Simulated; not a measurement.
**AgCl (001) on Ir(100): work function and capacitance**

Aim: how a film of AgCl (001) changes the work function of Ir(100), and how thick it looks to a field.

Main program and level: unnamed code; plane-wave DFT, PBE-D3(BJ), built-in PAW.

## Step 1: The structure

The cell holds 8 atoms: 8 Ir. Cell: a = 3.924 Å, b = 3.924 Å, c = 23.661 Å, α = 90.0°, β = 90.0°, γ = 90.0°. Vacuum lies along c.

## Step 2: The bare metal

The metal alone, strained to the film's lattice, gives the work function from which the change is counted. The dipole correction removes the false field that a one-sided slab makes across the periodic vacuum, so each face gets a flat vacuum level of its own.

input.yaml reads:

```yaml
crystal:
  lattice:
    - [3.92444264, 0.0, 0.0]
    - [0.0, 3.92444264, 0.0]
    - [0.0, 0.0, 23.6606339832]
  atoms:
    - { symbol: Ir, position: [0.0, 0.5, 0.3803786495] }
    - { symbol: Ir, position: [0.5, 0.0, 0.3803786495] }
    - { symbol: Ir, position: [0.0, 0.0, 0.4601262165] }
    - { symbol: Ir, position: [0.5, 0.5, 0.4601262165] }
    - { symbol: Ir, position: [0.0, 0.5, 0.5398737835] }
    - { symbol: Ir, position: [0.5, 0.0, 0.5398737835] }
    - { symbol: Ir, position: [0.0, 0.0, 0.6196213505] }
    - { symbol: Ir, position: [0.5, 0.5, 0.6196213505] }
kpoints:
  mp_grid: { grid: [10, 10, 1] }
hamiltonian:
  xc: pbe
  dispersion: d3bj
scf:
  occupations: { method: fermi_dirac, width: 0.1 }
  convergence: { dr2_threshold: 1.0e-09 }
efield:
  axis: 3
  dipole_correction: true
  ramp_position: 0.97
  ramp_width: 0.06
relax:
  f_tol: 0.01
  max_steps: 90
  constraints: [{ sites: [0, 1, 2, 3] }]
output:
  write_potential: true
  write_density: true
  volumetric_format: npy
```

Command:

```
dft run input.yaml --threads 4 --pin off --max-ram 12288MiB --backend cpu --events-out ev --progress --plain --runs-dir out
```

Numbers of over 12 decimals in the logs are rounded to 6 here.

Output:

```text
Engine: dft, aarch64-unknown-linux-gnu
Pseudopotentials: kind: paw
Pseudopotential: Ir, paw, valence charge 17, recommended cutoff 420 eV (normal), Ir.paw
Functional definition: PBE
  parameter kappa = 0.804
  parameter beta = 0.066725
  exchange = pbe_x(kappa = kappa, mu = beta*pi^2/3)
  correlation = pbe_c(beta = beta)
Crystal: 8 atoms, lattice volume = 364.403 Å³
Basis set: ecut = 420 eV, 7183 PW (Γ), exchange–correlation on 54×54×320 points (8 copies of the dense FFT grid, shifted against one another)
Bands: 82, of which v1, the nominal top of the filled ones, is band 68 counted from 1 (67 counted from 0)
Symmetry: 16 space group operations
k-points: 21 of 100
Non-local potential: Ir, projectors of the file, l = 0: 3, l = 1: 2, l = 2: 2, l = 3: 1
PAW form: soft (Blöchl's): semilocal exchange-correlation on the pseudo side does not see the compensation charge
PAW one-centre angular grid: Ir, 590 points (default); XC on 64 Gauss nodes
Initial density: superposition of atomic densities (neutral atoms: chi_scale 0, normalization atom), corrected by the library's trained network
Initial wavefunctions: pseudopotential atomic-orbital guess
Functional: x = pbe(κ = 0.804, μ = 0.219515), c = pbe(β = 0.066725)
SCF iter   1: F=—  HF=-95480.773066 eV  |F-HF|=—  |Δ(HF+E_count)|=         —  Δρ=8.20e-3  dr2=1.86e0  ethr=1.77e-3  p=0.000 e·Å  D=1.34e-13 V/Å  ΔV_dip=-0.00 eV  dr2_dipole=7.66e-9  V_vac-E_F(+/−)=5.09/5.09 eV  ⟨swp⟩=7.8  Hψ=7188  notcnv=0  defer=5
efield: sawtooth ramp at fractional position 0.9700 (set: `efield.ramp_position`, or a place that a band, a saddle search or an elastic batch's reference lends), width 0.0600; the density the first Hamiltonian is built on has a dipole p = 0.000 e·Å; the dipole correction subtracts the counter field D = 1.34e-13 V/Å, which shifts the + side's vacuum level by -0.00 eV against the − side's; the planar-averaged density in the ramp window peaks in size at 5.1e-6 e/Å³
preconditioner: auto → LDOS  [metal: Δε(μ)=0.002 eV  Ē_g=5.676 eV  σ=0.100 eV  W_gap=0.00  n_scr=80 (ndim 8)  ℏωp=16.5 eV  f_vac=0.606  D(μ)=11.94/eV (n_scr^D=98)  β→1.0]
SCF iter   2: F=—  HF=-95480.722668 eV  |F-HF|=—  |Δ(HF+E_count)|=   5.04e-2  Δρ=3.68e-3  dr2=9.10e-2  ethr=1.37e-3  p=-0.000 e·Å  D=-3.75e-5 V/Å  ΔV_dip=0.00 eV  dr2_dipole=6.79e-7  V_vac-E_F(+/−)=5.44/5.44 eV  ⟨swp⟩=2.7  Hψ=2234  notcnv=0  defer=16
SCF iter   3: F=—  HF=-95480.716470 eV  |F-HF|=—  |Δ(HF+E_count)|=   6.20e-3  Δρ=1.82e-3  dr2=4.01e-2  ethr=6.69e-5  p=0.000 e·Å  D=1.78e-6 V/Å  ΔV_dip=-0.00 eV  dr2_dipole=2.36e-8  V_vac-E_F(+/−)=5.41/5.41 eV  ⟨swp⟩=3.5  Hψ=3643  notcnv=0  defer=16
SCF iter   4: F=—  HF=-95480.709187 eV  |F-HF|=—  |Δ(HF+E_count)|=   7.28e-3  Δρ=3.32e-4  dr2=6.33e-4  ethr=2.95e-5  p=-0.000 e·Å  D=-3.48e-6 V/Å  ΔV_dip=0.00 eV  dr2_dipole=2.91e-10  V_vac-E_F(+/−)=5.48/5.48 eV  ⟨swp⟩=2.0  Hψ=2552  notcnv=0  defer=16
SCF iter   5: F=—  HF=-95480.709235 eV  |F-HF|=—  |Δ(HF+E_count)|=   4.75e-5  Δρ=1.39e-4  dr2=2.41e-4  ethr=4.66e-7  p=-0.000 e·Å  D=-2.13e-6 V/Å  ΔV_dip=0.00 eV  dr2_dipole=5.95e-11  V_vac-E_F(+/−)=5.49/5.49 eV  ⟨swp⟩=3.0  Hψ=3307  notcnv=0  defer=16
SCF iter   6: F=—  HF=-95480.709219 eV  |F-HF|=—  |Δ(HF+E_count)|=   1.61e-5  Δρ=9.82e-5  dr2=7.08e-5  ethr=1.77e-7  p=-0.000 e·Å  D=-1.36e-6 V/Å  ΔV_dip=0.00 eV  dr2_dipole=3.21e-11  V_vac-E_F(+/−)=5.50/5.50 eV  ⟨swp⟩=2.1  Hψ=2395  notcnv=0  defer=16
SCF iter   7: F=—  HF=-95480.709212 eV  |F-HF|=—  |Δ(HF+E_count)|=   6.16e-6  Δρ=2.49e-5  dr2=5.42e-6  ethr=5.21e-8  p=-0.000 e·Å  D=-4.83e-7 V/Å  ΔV_dip=0.00 eV  dr2_dipole=1.30e-10  V_vac-E_F(+/−)=5.51/5.51 eV  ⟨swp⟩=2.1  Hψ=2349  notcnv=0  defer=16
SCF iter   8: F=—  HF=-95480.709725 eV  |F-HF|=—  |Δ(HF+E_count)|=   5.13e-4  Δρ=3.51e-6  dr2=6.30e-8  ethr=3.98e-9  p=-0.000 e·Å  D=-4.10e-7 V/Å  ΔV_dip=0.00 eV  dr2_dipole=8.71e-14  V_vac-E_F(+/−)=5.51/5.51 eV  ⟨swp⟩=2.2  Hψ=2702  notcnv=0  defer=15
SCF iter   9: F=—  HF=-95480.709725 eV  |F-HF|=—  |Δ(HF+E_count)|=   9.00e-8  Δρ=8.62e-7  dr2=3.60e-9  ethr=4.64e-11  p=0.000 e·Å  D=2.73e-8 V/Å  ΔV_dip=-0.00 eV  dr2_dipole=1.22e-11  V_vac-E_F(+/−)=5.51/5.51 eV  ⟨swp⟩=3.2  Hψ=3635  notcnv=0  defer=15
SCF iter  10: F=-95480.709725 eV  HF=-95480.709725 eV  |F-HF|=1.09e-9  |Δ(HF+E_count)|=   7.47e-9  Δρ=3.58e-7  dr2=8.49e-10  ethr=1.00e-12  p=-0.000 e·Å  D=-2.55e-7 V/Å  ΔV_dip=0.00 eV  dr2_dipole=3.63e-12  V_vac-E_F(+/−)=5.51/5.51 eV  ⟨swp⟩=9.4  Hψ=11439  notcnv=0
SCF 1 converged in 10 iterations: F = -95480.709725 eV  dr2 = 8.49e-10
  greatest PAW one-centre occupation: 1.000 electrons in one spin orbital (limit 2), on the Ir atom at site 5 (counted from 0), in its partial waves of l = 0
relax step   1: F+E_penalty+E_count = -95480.70972533 eV  Δ(F+E_penalty+E_count) = +0.000e0 eV  max|allowed force component| = 9.189e-1 eV/Å  Δτ_max = 0.0000 Å  (10 SCF iters, accepted)
Initial density: handed on by an earlier stage of this run
Initial wavefunctions: those handed on with the density
iter 1 solved again at ethr=2.45e-3 eV; its pass at ethr=3.10e-3 eV (dr2=3.34e0 eV) is discarded
SCF iter   1: F=—  HF=-95480.718956 eV  |F-HF|=—  |Δ(HF+E_count)|=         —  Δρ=1.03e-2  dr2=2.72e0  ethr=2.45e-3  p=-0.000 e·Å  D=-3.69e-7 V/Å  ΔV_dip=0.00 eV  dr2_dipole=8.53e-1  V_vac-E_F(+/−)=5.46/5.46 eV  ⟨swp⟩=1.2  Hψ=6171  notcnv=0  defer=11
efield: sawtooth ramp at fractional position 0.9700 (set: `efield.ramp_position`, or a place that a band, a saddle search or an elastic batch's reference lends), width 0.0600; the density the first Hamiltonian is built on has a dipole p = -0.000 e·Å; the dipole correction subtracts the counter field D = -3.69e-7 V/Å, which shifts the + side's vacuum level by +0.00 eV against the − side's; the planar-averaged density in the ramp window peaks in size at 6.8e-7 e/Å³
preconditioner: auto → LDOS  [metal: Δε(μ)=0.004 eV  Ē_g=5.954 eV  σ=0.100 eV  W_gap=0.01  n_scr=80 (ndim 8)  ℏωp=16.5 eV  f_vac=0.614  D(μ)=11.67/eV (n_scr^D=98)  β→1.0]
SCF iter   2: F=—  HF=-95480.677045 eV  |F-HF|=—  |Δ(HF+E_count)|=   4.19e-2  Δρ=4.27e-3  dr2=1.63e-1  ethr=2.00e-3  p=0.008 e·Å  D=3.94e-3 V/Å  ΔV_dip=-0.09 eV  dr2_dipole=5.93e-3  V_vac-E_F(+/−)=5.46/5.55 eV  ⟨swp⟩=2.1  Hψ=2792  notcnv=0  defer=13
SCF iter   3: F=—  HF=-95480.646053 eV  |F-HF|=—  |Δ(HF+E_count)|=   3.10e-2  Δρ=1.89e-3  dr2=2.97e-2  ethr=1.20e-4  p=0.000 e·Å  D=1.31e-4 V/Å  ΔV_dip=-0.00 eV  dr2_dipole=1.08e-3  V_vac-E_F(+/−)=5.53/5.53 eV  ⟨swp⟩=3.0  Hψ=3498  notcnv=0  defer=16
[...]
SCF iter   7: F=—  HF=-95480.788865 eV  |F-HF|=—  |Δ(HF+E_count)|=   9.33e-7  Δρ=8.22e-6  dr2=6.39e-7  ethr=8.83e-10  p=0.000 e·Å  D=1.73e-4 V/Å  ΔV_dip=-0.00 eV  dr2_dipole=3.77e-9  V_vac-E_F(+/−)=5.53/5.54 eV  ⟨swp⟩=3.0  Hψ=3313  notcnv=0  defer=17
SCF iter   8: F=—  HF=-95480.788865 eV  |F-HF|=—  |Δ(HF+E_count)|=   1.22e-7  Δρ=2.97e-6  dr2=6.23e-8  ethr=7.71e-11  p=0.000 e·Å  D=2.16e-4 V/Å  ΔV_dip=-0.01 eV  dr2_dipole=5.23e-9  V_vac-E_F(+/−)=5.53/5.54 eV  ⟨swp⟩=3.4  Hψ=3930  notcnv=0  defer=17
SCF iter   9: F=—  HF=-95480.788865 eV  |F-HF|=—  |Δ(HF+E_count)|=   2.13e-7  Δρ=9.40e-7  dr2=1.00e-8  ethr=7.52e-12  p=0.000 e·Å  D=2.31e-4 V/Å  ΔV_dip=-0.01 eV  dr2_dipole=1.17e-10  V_vac-E_F(+/−)=5.53/5.54 eV  ⟨swp⟩=3.1  Hψ=3802  notcnv=0  defer=17
SCF iter  10: F=-95480.788865 eV  HF=-95480.788865 eV  |F-HF|=7.58e-9  |Δ(HF+E_count)|=   2.34e-8  Δρ=2.85e-7  dr2=3.68e-10  ethr=1.00e-12  p=0.000 e·Å  D=2.38e-4 V/Å  ΔV_dip=-0.01 eV  dr2_dipole=7.99e-13  V_vac-E_F(+/−)=5.53/5.54 eV  ⟨swp⟩=6.4  Hψ=11782  notcnv=0
SCF 3 converged in 10 iterations: F = -95480.788865 eV  dr2 = 3.68e-10
relax step   3: F+E_penalty+E_count = -95480.78886528 eV  Δ(F+E_penalty+E_count) = -7.914e-2 eV  max|allowed force component| = 1.894e-1 eV/Å  Δτ_max = 0.0663 Å  (10 SCF iters, accepted)
SCF iter   1: F=—  HF=-95480.791117 eV  |F-HF|=—  |Δ(HF+E_count)|=         —  Δρ=6.84e-4  dr2=8.30e-3  ethr=7.27e-5  p=0.000 e·Å  D=2.38e-4 V/Å  ΔV_dip=-0.01 eV  dr2_dipole=2.47e-3  V_vac-E_F(+/−)=5.54/5.54 eV  ⟨swp⟩=2.0  Hψ=3117  notcnv=0  defer=17
efield: sawtooth ramp at fractional position 0.9700 (set: `efield.ramp_position`, or a place that a band, a saddle search or an elastic batch's reference lends), width 0.0600; the density the first Hamiltonian is built on has a dipole p = 0.000 e·Å; the dipole correction subtracts the counter field D = 2.38e-4 V/Å, which shifts the + side's vacuum level by -0.01 eV against the − side's; the planar-averaged density in the ramp window peaks in size at 2.5e-6 e/Å³
preconditioner: auto → LDOS  [metal: Δε(μ)=0.003 eV  Ē_g=5.816 eV  σ=0.100 eV  W_gap=0.01  n_scr=80 (ndim 8)  ℏωp=16.5 eV  f_vac=0.608  D(μ)=11.99/eV (n_scr^D=98)  β→1.0]
SCF iter   2: F=—  HF=-95480.791003 eV  |F-HF|=—  |Δ(HF+E_count)|=   1.14e-4  Δρ=3.34e-4  dr2=7.70e-4  ethr=6.11e-6  p=0.000 e·Å  D=3.94e-5 V/Å  ΔV_dip=-0.00 eV  dr2_dipole=3.96e-6  V_vac-E_F(+/−)=5.53/5.53 eV  ⟨swp⟩=2.0  Hψ=2677  notcnv=0  defer=17
SCF iter   3: F=—  HF=-95480.790827 eV  |F-HF|=—  |Δ(HF+E_count)|=   1.76e-4  Δρ=1.00e-4  dr2=8.39e-5  ethr=5.66e-7  p=0.000 e·Å  D=2.22e-4 V/Å  ΔV_dip=-0.01 eV  dr2_dipole=6.26e-6  V_vac-E_F(+/−)=5.53/5.53 eV  ⟨swp⟩=3.3  Hψ=3538  notcnv=0  defer=17
SCF iter   4: F=—  HF=-95480.790839 eV  |F-HF|=—  |Δ(HF+E_count)|=   1.25e-5  Δρ=4.66e-5  dr2=1.39e-5  ethr=6.17e-8  p=0.000 e·Å  D=2.38e-4 V/Å  ΔV_dip=-0.01 eV  dr2_dipole=1.38e-6  V_vac-E_F(+/−)=5.53/5.53 eV  ⟨swp⟩=2.2  Hψ=2605  notcnv=0  defer=17
SCF iter   5: F=—  HF=-95480.790825 eV  |F-HF|=—  |Δ(HF+E_count)|=   1.50e-5  Δρ=1.11e-5  dr2=8.95e-7  ethr=1.02e-8  p=0.001 e·Å  D=2.54e-4 V/Å  ΔV_dip=-0.01 eV  dr2_dipole=4.55e-8  V_vac-E_F(+/−)=5.53/5.53 eV  ⟨swp⟩=2.1  Hψ=2588  notcnv=0  defer=17
SCF iter   6: F=—  HF=-95480.791347 eV  |F-HF|=—  |Δ(HF+E_count)|=   5.23e-4  Δρ=2.70e-6  dr2=6.19e-8  ethr=6.58e-10  p=0.001 e·Å  D=2.76e-4 V/Å  ΔV_dip=-0.01 eV  dr2_dipole=5.25e-12  V_vac-E_F(+/−)=5.53/5.53 eV  ⟨swp⟩=2.1  Hψ=2956  notcnv=0  defer=16
SCF iter   7: F=—  HF=-95480.791347 eV  |F-HF|=—  |Δ(HF+E_count)|=   4.95e-8  Δρ=1.08e-6  dr2=1.21e-8  ethr=4.55e-11  p=0.001 e·Å  D=2.84e-4 V/Å  ΔV_dip=-0.01 eV  dr2_dipole=1.45e-11  V_vac-E_F(+/−)=5.53/5.53 eV  ⟨swp⟩=2.8  Hψ=3265  notcnv=0  defer=16
SCF iter   8: F=-95480.791347 eV  HF=-95480.791347 eV  |F-HF|=8.18e-9  |Δ(HF+E_count)|=  2.04e-10  Δρ=3.72e-7  dr2=8.15e-10  ethr=1.00e-12  p=0.001 e·Å  D=2.90e-4 V/Å  ΔV_dip=-0.01 eV  dr2_dipole=2.27e-11  V_vac-E_F(+/−)=5.53/5.53 eV  ⟨swp⟩=7.8  Hψ=12237  notcnv=0
SCF 4 converged in 8 iterations: F = -95480.791347 eV  dr2 = 8.15e-10
relax step   4: F+E_penalty+E_count = -95480.79134714 eV  Δ(F+E_penalty+E_count) = -2.482e-3 eV  max|allowed force component| = 5.073e-3 eV/Å  Δτ_max = 0.0083 Å  (8 SCF iters, accepted)
NSCF: frozen V_eff on 21 k-points
the search or the solves at the SCF's close seem to have found levels that the self-consistency loop had missed (the run counts 1). By its estimate they hold under 1e-12 electrons; where the run keeps them, the occupations were computed again with them
WARN: The output density's exchange-correlation potential varies sharply where the density is thin. Do not read a vacuum level from v_tot or v_xc, or from such a field of the output density. On a cell that repeats whose density bears no net charge and no dipole along the vacuum's axis use v_es (v_loc + v_h of the components); under efield.dipole_correction with no amplitude use v_es + v_field, which holds any externa [...]
SCF converged after 8 iterations
Free energy (F): -95480.791347 eV
Harris-Foulkes:  -95480.791347 eV  (|F-HF|=8.18e-9)
Internal energy: -95480.399217 eV  (E = F + TS)
E sigma→0 (E₀):  -95480.595282 eV
Entropy (-TS):   -0.392130 eV (-49.016 meV/atom)
Fermi energy:    4.160148 eV
Dipole field:    D = 0.000286 V/Å  (p = 0.000575 e·Å, saw-weighted, corrected)
Work function:   Φ+ = 5.5270 eV   Φ− = 5.5338 eV
Levels:          The Fermi level and band energies are counted from a zero that moves with the ramp; work functions are not
--- Per-component energies (eV) ---
  E_band       = -3522.581049
  E_kinetic    = 4965.241627
  E_local      = -212146.421344  (includes V_loc(G=0)·N_el)
  E_nonlocal   = 585.084560
  E_hartree    = 103656.670622
  E_xc         = -2131.945666
  E_vxc        = -2384.500294  (∫ρ·V_xc dr)
  E_paw        = -73787.268431  (= ΣΔE_a)
  E_vpaw       = -1855.320688  (= ΣTr[D̂ρ^β])
  E_aug_tail   = 0.000471  (compensation charges beyond the density's cutoff)
  E_efield     = 0.000000  (sawtooth field / dipole correction)
  E_vefield    = 0.000288  (∫n·V_field dr)
  E_ewald      = 83382.182185
  E_disp       = -3.943242  (pairwise vdW)
  E_smearing   = -0.392130  (= −TS)
  E_closure    = -0.000000  (closes the sum)
  Σ components = -95480.791347   (vs F -95480.791347, Δ=0.00e0)
--- Forces (eV/Å), atoms counted from 1 ---
  atom   1  Ir     0.00000000     0.00000000     0.90725128
  atom   2  Ir     0.00000000     0.00000000     0.90725128
  atom   3  Ir    -0.00000000    -0.00000000    -0.91427882
  atom   4  Ir    -0.00000000    -0.00000000    -0.91427882
  atom   5  Ir     0.00000000     0.00000000     0.00507346
  atom   6  Ir     0.00000000     0.00000000     0.00507346
  atom   7  Ir     0.00000000     0.00000000     0.00195864
  atom   8  Ir     0.00000000     0.00000000     0.00195864
  max |Σ_I F_I| component: 9.12e-6 eV/Å
--- Band table (eV; the first three rows and the last of 21) ---
  k-point 0: bands = [... 64 lower, 4.3752, 4.5549, 4.6910, 4.6917, 4.8239, 5.1274, 5.2492, 5.2870, ... 10 higher]
  k-point 1: bands = [... 64 lower, 4.2600, 4.4258, 4.5532, 4.6542, 4.8445, 4.9141, 4.9506, 5.1363, ... 10 higher]
  k-point 2: bands = [... 64 lower, 3.9091, 3.9458, 3.9725, 4.1734, 4.5147, 4.5727, 4.6251, 4.8824, ... 10 higher]
  k-point 20: bands = [... 64 lower, 3.9579, 3.9579, 4.0363, 4.0363, 5.0130, 5.0130, 5.0394, 5.0394, ... 10 higher]
--- Relaxed structure (4 steps of the walk, 3 accepted, 0 SCFs on fresh bases) ---
  F+E_penalty+E_count = -95480.79134714 eV   max|allowed force component| = 5.073e-3 eV/Å
  atoms:
    - { symbol: Ir, position: [0.0, 0.500000, 0.3803786495] }
    - { symbol: Ir, position: [0.500000, 0.0, 0.3803786495] }
    - { symbol: Ir, position: [0.0, 0.0, 0.4601262165] }
    - { symbol: Ir, position: [0.500000, 0.500000, 0.4601262165] }
    - { symbol: Ir, position: [1.5001882330078874e-18, 0.500000, 0.541154] }
    - { symbol: Ir, position: [0.500000, 0, 0.541154] }
    - { symbol: Ir, position: [-2.968737686583662e-18, 0, 0.617087] }
    - { symbol: Ir, position: [0.500000, 0.500000, 0.617087] }
```

The job ended after 61 s (4 threads of Arm Neoverse V2, shared host; peak memory 1.1 GiB).

Step by step:

| step | energy less that of the first step (eV) | largest force component (eV/Å) |
| --- | --- | --- |
| 1 | 0.0000 | 0.9189 |
| 2 | 0.0706 | 1.4711 |
| 3 | -0.0791 | 0.1894 |
| 4 | -0.0816 | 0.0051 |

Relaxation step 2 was tried and not accepted.

The run keeps the 16 symmetry operations that it works with, so distortions that break them were not tested.

The atoms that moved most (Å):

| atom | dx | dy | dz | length |
| --- | --- | --- | --- | --- |
| Ir7 | 0.000 | 0.000 | -0.060 | 0.060 |
| Ir8 | 0.000 | 0.000 | -0.060 | 0.060 |
| Ir5 | 0.000 | 0.000 | 0.030 | 0.030 |
| Ir6 | 0.000 | 0.000 | 0.030 | 0.030 |

Numbers from this step:

```yaml
energy_at_zero_smearing: -95480.5953 eV
work_function_upper_face: 5.527 eV
dipole_along_the_normal: 5.75e-4 e·Å
```

Running mean over 1.887 and then 2.775 Å of the planar mean; the ramp of the sawtooth is left out. Table of electron's electrostatic potential energy less the Fermi level by z:

| z (Å) | electron's electrostatic potential energy less the Fermi level (eV) |
| --- | --- |
| 3.0 | 5.53 |
| 3.5 | 5.53 |
| 4.0 | 5.53 |
| 4.5 | 5.53 |
| 5.0 | 5.51 |
| 5.5 | 5.46 |
| 6.0 | 5.24 |
| 6.5 | 4.44 |
| 7.0 | 2.57 |
| 7.5 | -0.211 |
| 8.0 | -3.35 |
| 8.5 | -6.49 |
| 9.0 | -9.37 |
| 9.5 | -11.4 |
| 10.0 | -12.4 |
| 10.5 | -12.7 |
| 11.0 | -12.7 |
| 11.5 | -12.8 |
| 12.0 | -13.0 |
| 12.5 | -13.1 |
| 13.0 | -13.2 |
| 13.5 | -13.1 |
| 14.0 | -12.3 |
| 14.5 | -10.4 |
| 15.0 | -7.48 |
| 15.5 | -4.16 |
| 16.0 | -0.892 |
| 16.5 | 2.03 |
| 17.0 | 4.14 |
| 17.5 | 5.13 |
| 18.0 | 5.43 |
| 18.5 | 5.50 |
| 19.0 | 5.52 |
| 19.5 | 5.53 |
| 20.0 | 5.53 |
| 20.5 | 5.53 |

The relaxation took 4 steps and lowered the energy by 0.082 eV; the largest force on the free atoms ends at 0.0051 eV/Å.

The work function of the upper face is 5.53 eV.

(Part 1 of 5 ends here.)

[Logs are printed without paths, hosts, clocks, repeated set-up lines and the standing remarks that a program may print on its own settings, such as how far it seeks lower states.]

[Hosts, paths, dates, database ids (printed as entryN), source tags and the programs' standing remarks are cut or masked in the printed files.]

[Maps of the electrostatic potential energy from the program leave out the sawtooth potential of an applied field or a dipole correction, so their vacuum need not be flat; planar profiles and work functions include it.]
